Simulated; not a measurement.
## Br on Pt(100): change of the work function

Wanted: Δφ(θ) for Br/Pt(100), starting from the hollow site.

Method: plane-wave DFT, PBE, built-in PAW.

## 1. The starting structure

The cell holds 4 atoms: 4 Pt. Cell: a = 2.772 Å, b = 2.772 Å, c = 23.880 Å, α = 90.0°, β = 90.0°, γ = 90.0°. Vacuum lies along c.

## 2. The clean slab

The bare slab comes first, as the zero from which every change is counted. The two lowest layers are held at bulk places and the upper ones relax. The dipole correction removes the false field that a one-sided slab makes across the periodic vacuum, so each face gets a flat vacuum level of its own.

The input, input.yaml:

```yaml
crystal:
  lattice:
    - [2.7718585823, 0.0, 0.0]
    - [0.0, 2.7718585823, 0.0]
    - [0.0, 0.0, 23.88]
  atoms:
    - { symbol: Pt, position: [0.5, 0.5, 0.3768844221] }
    - { symbol: Pt, position: [0.0, 0.0, 0.458961474] }
    - { symbol: Pt, position: [0.5, 0.5, 0.541038526] }
    - { symbol: Pt, position: [0.0, 0.0, 0.6231155779] }
kpoints:
  mp_grid: { grid: [12, 12, 1] }
hamiltonian:
  xc: pbe
scf:
  occupations: { method: fermi_dirac, width: 0.1 }
  convergence: { dr2_threshold: 1.0e-08 }
efield:
  axis: 3
  dipole_correction: true
  ramp_position: 0.97
  ramp_width: 0.06
relax:
  f_tol: 0.02
  max_steps: 60
  constraints: [{ sites: [0, 1] }]
output:
  write_potential: true
  write_density: true
  volumetric_format: npy
```

Command:

```
$ dft run input.yaml --threads 4 --pin off --max-ram 16384MiB --backend cpu --events-out ev --progress --plain --runs-dir out
```

Numbers of over 12 decimals in the logs are rounded to 6 here.

What it wrote:

```text
Engine: dft, aarch64-unknown-linux-gnu
Pseudopotentials: kind: paw
Pseudopotential: Pt, paw, valence charge 18, recommended cutoff 420 eV (normal), Pt.paw
Functional definition: PBE
  parameter kappa = 0.804
  parameter beta = 0.066725
  exchange = pbe_x(kappa = kappa, mu = beta*pi^2/3)
  correlation = pbe_c(beta = beta)
Crystal: 4 atoms, lattice volume = 183.475 Å³
Basis set: ecut = 420 eV, 3659 PW (Γ), exchange–correlation on 40×40×320 points (8 copies of the dense FFT grid, shifted against one another)
Bands: 44, of which v1, the nominal top of the filled ones, is band 36 counted from 1 (35 counted from 0)
Symmetry: 8 space group operations
k-points: 28 of 144
Non-local potential: Pt, projectors of the file, l = 0: 3, l = 1: 2, l = 2: 2, l = 3: 1
PAW form: soft (Blöchl's): semilocal exchange-correlation on the pseudo side does not see the compensation charge
PAW one-centre angular grid: Pt, 590 points (default); XC on 64 Gauss nodes
Initial density: superposition of atomic densities (neutral atoms: chi_scale 0, normalization atom), corrected by the library's trained network
Initial wavefunctions: pseudopotential atomic-orbital guess
Functional: x = pbe(κ = 0.804, μ = 0.219515), c = pbe(β = 0.066725)
SCF iter   1: F=—  HF=-50090.468609 eV  |F-HF|=—  |Δ(HF+E_count)|=         —  Δρ=8.04e-3  dr2=7.30e-1  ethr=1.77e-3  p=0.000 e·Å  D=1.04e-13 V/Å  ΔV_dip=-0.00 eV  dr2_dipole=4.98e-7  V_vac-E_F(+/−)=5.19/5.19 eV  ⟨swp⟩=8.3  Hψ=5558  notcnv=0  defer=9
efield: sawtooth ramp at fractional position 0.9700 (set: `efield.ramp_position`, or a place that a band, a saddle search or an elastic batch's reference lends), width 0.0600; the density the first Hamiltonian is built on has a dipole p = 0.000 e·Å; the dipole correction subtracts the counter field D = 1.04e-13 V/Å, which shifts the + side's vacuum level by -0.00 eV against the − side's; the planar-averaged density in the ramp window peaks in size at 3.8e-6 e/Å³
preconditioner: auto → LDOS  [metal: Δε(μ)=0.022 eV  Ē_g=7.459 eV  σ=0.100 eV  W_gap=0.05  n_scr=36 (ndim 8)  ℏωp=17.3 eV  f_vac=0.607  D(μ)=6.87/eV (n_scr^D=54)  β→1.0]
SCF iter   2: F=—  HF=-50090.449355 eV  |F-HF|=—  |Δ(HF+E_count)|=   1.93e-2  Δρ=5.49e-3  dr2=9.54e-2  ethr=1.01e-3  p=0.000 e·Å  D=3.52e-5 V/Å  ΔV_dip=-0.00 eV  dr2_dipole=5.42e-7  V_vac-E_F(+/−)=5.66/5.67 eV  ⟨swp⟩=2.4  Hψ=1628  notcnv=0  defer=30
SCF iter   3: F=—  HF=-50090.441055 eV  |F-HF|=—  |Δ(HF+E_count)|=   8.30e-3  Δρ=1.95e-3  dr2=6.90e-2  ethr=1.33e-4  p=0.000 e·Å  D=4.87e-6 V/Å  ΔV_dip=-0.00 eV  dr2_dipole=4.18e-8  V_vac-E_F(+/−)=5.55/5.55 eV  ⟨swp⟩=2.0  Hψ=1911  notcnv=0  defer=30
SCF iter   4: F=—  HF=-50090.437309 eV  |F-HF|=—  |Δ(HF+E_count)|=   3.75e-3  Δρ=6.62e-4  dr2=1.10e-3  ethr=9.59e-5  p=0.000 e·Å  D=7.89e-7 V/Å  ΔV_dip=-0.00 eV  dr2_dipole=9.83e-10  V_vac-E_F(+/−)=5.66/5.66 eV  ⟨swp⟩=1.8  Hψ=1304  notcnv=0  defer=30
SCF iter   5: F=—  HF=-50090.437574 eV  |F-HF|=—  |Δ(HF+E_count)|=   2.65e-4  Δρ=2.48e-4  dr2=1.11e-4  ethr=1.52e-6  p=0.000 e·Å  D=8.19e-7 V/Å  ΔV_dip=-0.00 eV  dr2_dipole=2.05e-10  V_vac-E_F(+/−)=5.65/5.65 eV  ⟨swp⟩=2.8  Hψ=2122  notcnv=0  defer=30
SCF iter   6: F=—  HF=-50090.437595 eV  |F-HF|=—  |Δ(HF+E_count)|=   2.06e-5  Δρ=5.85e-5  dr2=1.53e-5  ethr=1.55e-7  p=-0.000 e·Å  D=-4.67e-8 V/Å  ΔV_dip=0.00 eV  dr2_dipole=3.46e-11  V_vac-E_F(+/−)=5.64/5.64 eV  ⟨swp⟩=2.1  Hψ=1826  notcnv=0  defer=30
SCF iter   7: F=—  HF=-50090.437619 eV  |F-HF|=—  |Δ(HF+E_count)|=   2.43e-5  Δρ=2.04e-5  dr2=1.14e-6  ethr=2.12e-8  p=-0.000 e·Å  D=-2.67e-7 V/Å  ΔV_dip=0.00 eV  dr2_dipole=3.82e-11  V_vac-E_F(+/−)=5.64/5.64 eV  ⟨swp⟩=2.3  Hψ=1864  notcnv=0  defer=30
SCF iter   8: F=—  HF=-50090.437617 eV  |F-HF|=—  |Δ(HF+E_count)|=   1.89e-6  Δρ=8.32e-6  dr2=3.11e-7  ethr=1.58e-9  p=0.000 e·Å  D=8.03e-9 V/Å  ΔV_dip=-0.00 eV  dr2_dipole=2.56e-13  V_vac-E_F(+/−)=5.64/5.64 eV  ⟨swp⟩=3.0  Hψ=2287  notcnv=0  defer=28
SCF iter   9: F=—  HF=-50090.437617 eV  |F-HF|=—  |Δ(HF+E_count)|=   1.58e-8  Δρ=1.89e-6  dr2=2.08e-8  ethr=4.31e-10  p=-0.000 e·Å  D=-4.39e-8 V/Å  ΔV_dip=0.00 eV  dr2_dipole=1.32e-12  V_vac-E_F(+/−)=5.64/5.64 eV  ⟨swp⟩=2.0  Hψ=1753  notcnv=0  defer=28
SCF iter  10: F=-50090.437617 eV  HF=-50090.437617 eV  |F-HF|=2.75e-9  |Δ(HF+E_count)|=   8.80e-9  Δρ=3.52e-7  dr2=3.02e-10  ethr=1.39e-11  p=-0.000 e·Å  D=-1.79e-8 V/Å  ΔV_dip=0.00 eV  dr2_dipole=1.19e-13  V_vac-E_F(+/−)=5.64/5.64 eV  ⟨swp⟩=10.2  Hψ=8697  notcnv=0
SCF 1 converged in 10 iterations: F = -50090.437617 eV  dr2 = 3.02e-10
  greatest PAW one-centre occupation: 1.000 electrons in one spin orbital (limit 2), on the Pt atom at site 2 (counted from 0), in its partial waves of l = 0
relax step   1: F+E_penalty+E_count = -50090.43761743 eV  Δ(F+E_penalty+E_count) = +0.000e0 eV  max|allowed force component| = 2.113e-1 eV/Å  Δτ_max = 0.0000 Å  (10 SCF iters, accepted)
Initial density: handed on by an earlier stage of this run
Initial wavefunctions: those handed on with the density
iter 1 solved again at ethr=1.68e-4 eV; its pass at ethr=3.10e-3 eV (dr2=1.21e-1 eV) is discarded
SCF iter   1: F=—  HF=-50090.448861 eV  |F-HF|=—  |Δ(HF+E_count)|=         —  Δρ=7.20e-3  dr2=1.44e-1  ethr=1.68e-4  p=0.000 e·Å  D=1.16e-7 V/Å  ΔV_dip=-0.00 eV  dr2_dipole=2.86e-2  V_vac-E_F(+/−)=5.68/5.68 eV  ⟨swp⟩=2.0  Hψ=4900  notcnv=0  defer=32
efield: sawtooth ramp at fractional position 0.9700 (set: `efield.ramp_position`, or a place that a band, a saddle search or an elastic batch's reference lends), width 0.0600; the density the first Hamiltonian is built on has a dipole p = 0.000 e·Å; the dipole correction subtracts the counter field D = 1.16e-7 V/Å, which shifts the + side's vacuum level by -0.00 eV against the − side's; the planar-averaged density in the ramp window peaks in size at 7.2e-7 e/Å³
eigensolver tolerance schedule calibrated: the retry pair's looser diagonalisation under-reported the residual by θ = 0.16 (0.12/decade); ethr = c·dr2/N_el runs at the constant in force after the calibration composes with the one it found (an armed cap, an earlier calibration), c = 6.5e-2
preconditioner: auto → LDOS  [metal: Δε(μ)=0.007 eV  Ē_g=7.403 eV  σ=0.100 eV  W_gap=0.02  n_scr=36 (ndim 8)  ℏωp=17.3 eV  f_vac=0.602  D(μ)=7.40/eV (n_scr^D=64)  β→1.0]
SCF iter   2: F=—  HF=-50090.446790 eV  |F-HF|=—  |Δ(HF+E_count)|=   2.07e-3  Δρ=3.16e-3  dr2=5.27e-2  ethr=1.30e-4  p=0.004 e·Å  D=4.28e-3 V/Å  ΔV_dip=-0.10 eV  dr2_dipole=1.12e-2  V_vac-E_F(+/−)=5.57/5.67 eV  ⟨swp⟩=2.0  Hψ=2079  notcnv=0  defer=32
[...]
SCF iter   4: F=—  HF=-50090.445358 eV  |F-HF|=—  |Δ(HF+E_count)|=   1.13e-3  Δρ=1.63e-4  dr2=6.22e-5  ethr=9.24e-6  p=-0.000 e·Å  D=-5.09e-5 V/Å  ΔV_dip=0.00 eV  dr2_dipole=3.74e-6  V_vac-E_F(+/−)=5.65/5.65 eV  ⟨swp⟩=2.0  Hψ=1819  notcnv=0  defer=33
SCF iter   5: F=—  HF=-50090.445347 eV  |F-HF|=—  |Δ(HF+E_count)|=   1.14e-5  Δρ=5.80e-5  dr2=2.88e-5  ethr=8.64e-8  p=-0.000 e·Å  D=-5.54e-5 V/Å  ΔV_dip=0.00 eV  dr2_dipole=1.59e-7  V_vac-E_F(+/−)=5.65/5.65 eV  ⟨swp⟩=3.0  Hψ=2355  notcnv=0  defer=33
SCF iter   6: F=—  HF=-50090.445350 eV  |F-HF|=—  |Δ(HF+E_count)|=   3.11e-6  Δρ=2.93e-5  dr2=1.00e-5  ethr=4.00e-8  p=-0.000 e·Å  D=-9.50e-5 V/Å  ΔV_dip=0.00 eV  dr2_dipole=4.97e-10  V_vac-E_F(+/−)=5.65/5.65 eV  ⟨swp⟩=1.0  Hψ=1199  notcnv=0  defer=33
SCF iter   7: F=—  HF=-50090.445343 eV  |F-HF|=—  |Δ(HF+E_count)|=   6.53e-6  Δρ=1.44e-5  dr2=1.38e-6  ethr=1.39e-8  p=-0.000 e·Å  D=-1.18e-4 V/Å  ΔV_dip=0.00 eV  dr2_dipole=5.10e-9  V_vac-E_F(+/−)=5.65/5.65 eV  ⟨swp⟩=1.1  Hψ=1219  notcnv=0  defer=33
SCF iter   8: F=—  HF=-50090.445344 eV  |F-HF|=—  |Δ(HF+E_count)|=   6.77e-7  Δρ=5.00e-6  dr2=9.92e-8  ethr=1.91e-9  p=-0.000 e·Å  D=-1.35e-4 V/Å  ΔV_dip=0.00 eV  dr2_dipole=3.42e-10  V_vac-E_F(+/−)=5.65/5.65 eV  ⟨swp⟩=2.0  Hψ=1449  notcnv=0  defer=33
SCF iter   9: F=—  HF=-50090.445344 eV  |F-HF|=—  |Δ(HF+E_count)|=   1.17e-7  Δρ=1.59e-6  dr2=1.06e-8  ethr=1.38e-10  p=-0.000 e·Å  D=-1.32e-4 V/Å  ΔV_dip=0.00 eV  dr2_dipole=1.56e-10  V_vac-E_F(+/−)=5.65/5.65 eV  ⟨swp⟩=2.1  Hψ=1693  notcnv=0  defer=33
SCF iter  10: F=-50090.445344 eV  HF=-50090.445344 eV  |F-HF|=4.93e-9  |Δ(HF+E_count)|=   2.56e-8  Δρ=6.75e-7  dr2=2.59e-9  ethr=1.39e-11  p=-0.000 e·Å  D=-1.31e-4 V/Å  ΔV_dip=0.00 eV  dr2_dipole=4.34e-11  V_vac-E_F(+/−)=5.65/5.65 eV  ⟨swp⟩=9.1  Hψ=7976  notcnv=0
SCF 3 converged in 10 iterations: F = -50090.445344 eV  dr2 = 2.59e-9
relax step   3: F+E_penalty+E_count = -50090.44534417 eV  Δ(F+E_penalty+E_count) = -7.708e-3 eV  max|allowed force component| = 2.648e-2 eV/Å  Δτ_max = 0.0673 Å  (10 SCF iters, accepted)
SCF iter   1: F=—  HF=-50090.445437 eV  |F-HF|=—  |Δ(HF+E_count)|=         —  Δρ=3.18e-4  dr2=1.94e-4  ethr=7.05e-6  p=-0.000 e·Å  D=-1.31e-4 V/Å  ΔV_dip=0.00 eV  dr2_dipole=2.64e-5  V_vac-E_F(+/−)=5.66/5.65 eV  ⟨swp⟩=2.1  Hψ=2394  notcnv=0  defer=32
efield: sawtooth ramp at fractional position 0.9700 (set: `efield.ramp_position`, or a place that a band, a saddle search or an elastic batch's reference lends), width 0.0600; the density the first Hamiltonian is built on has a dipole p = -0.000 e·Å; the dipole correction subtracts the counter field D = -1.31e-4 V/Å, which shifts the + side's vacuum level by +0.00 eV against the − side's; the planar-averaged density in the ramp window peaks in size at 4.8e-7 e/Å³
preconditioner: auto → LDOS  [metal: Δε(μ)=0.022 eV  Ē_g=7.459 eV  σ=0.100 eV  W_gap=0.06  n_scr=36 (ndim 8)  ℏωp=17.3 eV  f_vac=0.605  D(μ)=7.26/eV (n_scr^D=64)  β→1.0]
SCF iter   2: F=—  HF=-50090.445425 eV  |F-HF|=—  |Δ(HF+E_count)|=   1.19e-5  Δρ=1.34e-4  dr2=8.54e-5  ethr=2.70e-7  p=0.000 e·Å  D=5.04e-5 V/Å  ΔV_dip=-0.00 eV  dr2_dipole=1.99e-5  V_vac-E_F(+/−)=5.65/5.65 eV  ⟨swp⟩=2.9  Hψ=2553  notcnv=0  defer=32
SCF iter   3: F=—  HF=-50090.445416 eV  |F-HF|=—  |Δ(HF+E_count)|=   9.02e-6  Δρ=4.28e-5  dr2=1.09e-5  ethr=1.19e-7  p=-0.000 e·Å  D=-1.63e-4 V/Å  ΔV_dip=0.00 eV  dr2_dipole=2.88e-7  V_vac-E_F(+/−)=5.66/5.65 eV  ⟨swp⟩=2.0  Hψ=1825  notcnv=0  defer=32
SCF iter   4: F=—  HF=-50090.445411 eV  |F-HF|=—  |Δ(HF+E_count)|=   5.54e-6  Δρ=1.49e-5  dr2=5.94e-7  ethr=1.51e-8  p=-0.000 e·Å  D=-1.36e-4 V/Å  ΔV_dip=0.00 eV  dr2_dipole=3.80e-9  V_vac-E_F(+/−)=5.66/5.65 eV  ⟨swp⟩=2.0  Hψ=1747  notcnv=0  defer=32
SCF iter   5: F=—  HF=-50090.445412 eV  |F-HF|=—  |Δ(HF+E_count)|=   1.84e-6  Δρ=5.87e-6  dr2=3.03e-7  ethr=8.25e-10  p=-0.000 e·Å  D=-1.31e-4 V/Å  ΔV_dip=0.00 eV  dr2_dipole=1.47e-9  V_vac-E_F(+/−)=5.66/5.65 eV  ⟨swp⟩=2.9  Hψ=2117  notcnv=0  defer=32
SCF iter   6: F=—  HF=-50090.445412 eV  |F-HF|=—  |Δ(HF+E_count)|=   4.17e-8  Δρ=3.53e-6  dr2=1.11e-7  ethr=4.20e-10  p=-0.000 e·Å  D=-1.33e-4 V/Å  ΔV_dip=0.00 eV  dr2_dipole=7.73e-10  V_vac-E_F(+/−)=5.66/5.65 eV  ⟨swp⟩=1.1  Hψ=1201  notcnv=0  defer=32
SCF iter   7: F=-50090.445413 eV  HF=-50090.445413 eV  |F-HF|=8.53e-9  |Δ(HF+E_count)|=   3.68e-8  Δρ=1.34e-6  dr2=8.34e-9  ethr=1.39e-11  p=-0.000 e·Å  D=-1.32e-4 V/Å  ΔV_dip=0.00 eV  dr2_dipole=3.90e-12  V_vac-E_F(+/−)=5.66/5.65 eV  ⟨swp⟩=9.0  Hψ=8757  notcnv=0
SCF 4 converged in 7 iterations: F = -50090.445413 eV  dr2 = 8.34e-9
relax step   4: F+E_penalty+E_count = -50090.44541254 eV  Δ(F+E_penalty+E_count) = -6.837e-5 eV  max|allowed force component| = 8.249e-4 eV/Å  Δτ_max = 0.0046 Å  (7 SCF iters, accepted)
NSCF: frozen V_eff on 28 k-points
the band table was solved once a step of the walk had ended and its energy, with any forces and stress, was formed, with the checks that follow a solve (6532 applications of the Hamiltonian). They found nothing against the state; the energy, forces and stress were not computed again (output.eigenvalues in the input reference)
WARN: The output density's exchange-correlation potential varies sharply where the density is thin. Do not read a vacuum level from v_tot or v_xc, or from such a field of the output density. On a cell that repeats whose density bears no net charge and no dipole along the vacuum's axis use v_es (v_loc + v_h of the components); under efield.dipole_correction with no amplitude use v_es + v_field, which holds any externa [...]
SCF converged after 7 iterations
Free energy (F): -50090.445413 eV
Harris-Foulkes:  -50090.445413 eV  (|F-HF|=8.53e-9)
Internal energy: -50090.216692 eV  (E = F + TS)
E sigma→0 (E₀):  -50090.331052 eV
Entropy (-TS):   -0.228721 eV (-57.180 meV/atom)
Fermi energy:    3.855133 eV
Dipole field:    D = -0.000129 V/Å  (p = -0.000131 e·Å, saw-weighted, corrected)
Work function:   Φ+ = 5.6553 eV   Φ− = 5.6522 eV
Levels:          The Fermi level and band energies are counted from a zero that moves with the ramp; work functions are not
--- Per-component energies (eV) ---
  E_band       = -1889.403345
  E_kinetic    = 2546.711662
  E_local      = -116444.306202  (includes V_loc(G=0)·N_el)
  E_nonlocal   = 801.046174
  E_hartree    = 56784.297527
  E_xc         = -1043.845394
  E_vxc        = -1206.741734  (∫ρ·V_xc dr)
  E_paw        = -37816.425362  (= ΣΔE_a)
  E_vpaw       = -1154.697666  (= ΣTr[D̂ρ^β])
  E_aug_tail   = 0.000804  (compensation charges beyond the density's cutoff)
  E_efield     = 0.000000  (sawtooth field / dipole correction)
  E_vefield    = 0.000241  (∫n·V_field dr)
  E_ewald      = 45082.304099
  E_smearing   = -0.228721  (= −TS)
  E_closure    = -0.000000  (closes the sum)
  Σ components = -50090.445413   (vs F -50090.445413, Δ=0.00e0)
--- Forces (eV/Å), atoms counted from 1 ---
  atom   1  Pt    -0.00000000     0.00000000    -0.09145915
  atom   2  Pt     0.00000000     0.00000000     0.09063185
  atom   3  Pt     0.00000000     0.00000000     0.00002566
  atom   4  Pt     0.00000000     0.00000000     0.00082491
  max |Σ_I F_I| component: 2.33e-5 eV/Å
--- Band table (eV; the first three rows and the last of 28) ---
  k-point 0: bands = [... 32 lower, 3.1245, 3.2159, 3.2159, 3.8341, 4.0018, 4.1157, 4.1157, 4.1269, ... 4 higher]
  k-point 1: bands = [... 32 lower, 2.7441, 2.7810, 3.4747, 3.5937, 3.6566, 3.8896, 4.1778, 4.7078, ... 4 higher]
  k-point 2: bands = [... 32 lower, 2.4631, 2.4811, 3.4027, 3.4128, 3.4257, 3.8354, 4.1687, 5.6199, ... 4 higher]
  k-point 27: bands = [... 32 lower, 4.3781, 4.3925, 4.9579, 4.9788, 7.2040, 7.2040, 9.9928, 9.9928, ... 4 higher]
--- Relaxed structure (4 steps of the walk, 4 accepted, 0 SCFs on fresh bases) ---
  F+E_penalty+E_count = -50090.44541254 eV   max|allowed force component| = 8.249e-4 eV/Å
  atoms:
    - { symbol: Pt, position: [0.5, 0.5, 0.3768844221] }
    - { symbol: Pt, position: [0.0, 0.0, 0.458961474] }
    - { symbol: Pt, position: [0.5, 0.5, 0.542925] }
    - { symbol: Pt, position: [0, 0.0, 0.625565] }
```

It took 40 s on 4 threads of Arm Neoverse N1, shared host; peak memory 0.54 GiB; 2.6 min of CPU time.

Relaxation path:

```csv
step,energy less that of the first step (eV),largest force component (eV/Å)
1,0.0000,0.2113
2,0.0000,0.1645
3,-0.0077,0.0265
4,-0.0078,0.0008
```

The run keeps the 8 symmetry operations that it works with, so distortions that break them were not tested.

The atoms that moved most (Å):

| atom | dx | dy | dz | length |
| --- | --- | --- | --- | --- |
| Pt4 | 0.000 | 0.000 | 0.058 | 0.058 |
| Pt3 | 0.000 | 0.000 | 0.045 | 0.045 |

Numbers from this step:

```yaml
energy_at_zero_smearing: -50090.3311 eV
work_function_upper_face: 5.655 eV
dipole_along_the_normal: -1.31e-4 e·Å
```

Running mean over 1.96 Å of the planar mean; the ramp of the sawtooth is left out. Table of electron's electrostatic potential energy less the Fermi level by z:

z (Å), electron's electrostatic potential energy less the Fermi level (eV) and a bar from the least value:
```
      3.0        5.7 ##############################
      3.5        5.7 ##############################
      4.0        5.7 ##############################
      4.5        5.7 ##############################
      5.0        5.6 ##############################
      5.5        5.6 ##############################
      6.0        5.6 ##############################
      6.5        5.5 ##############################
      7.0        5.0 #############################
      7.5        2.6 #########################
      8.0       -3.0 ###############
      8.5       -8.8 ######
      9.0      -11.3 #
      9.5      -11.8 #
     10.0      -12.0 
     10.5      -12.1 
     11.0      -12.1 
     11.5      -11.9 
     12.0      -11.7 #
     12.5      -11.9 
     13.0      -12.1 
     13.5      -12.0 
     14.0      -11.8 #
     14.5      -11.7 #
     15.0      -11.1 ##
     15.5       -8.2 #######
     16.0       -2.2 #################
     16.5        3.1 ##########################
     17.0        5.1 #############################
     17.5        5.5 ##############################
     18.0        5.6 ##############################
     18.5        5.6 ##############################
     19.0        5.7 ##############################
     19.5        5.7 ##############################
     20.0        5.7 ##############################
     20.5        5.7 ##############################
```

The relaxation took 4 steps and lowered the energy by 0.0078 eV; the largest force on the free atoms ends at 8.2e-4 eV/Å.

The work function of the upper face is 5.66 eV.

(Part 1 of 4 ends here.)

[Logs are printed without paths, hosts, clocks, repeated set-up lines and the standing remarks that a program may print on its own settings, such as how far it seeks lower states.]

[Hosts, paths, dates, database ids (printed as entryN), source tags and the programs' standing remarks are cut or masked in the printed files.]

[Maps of the electrostatic potential energy from the program leave out the sawtooth potential of an applied field or a dipole correction, so their vacuum need not be flat; planar profiles and work functions include it.]
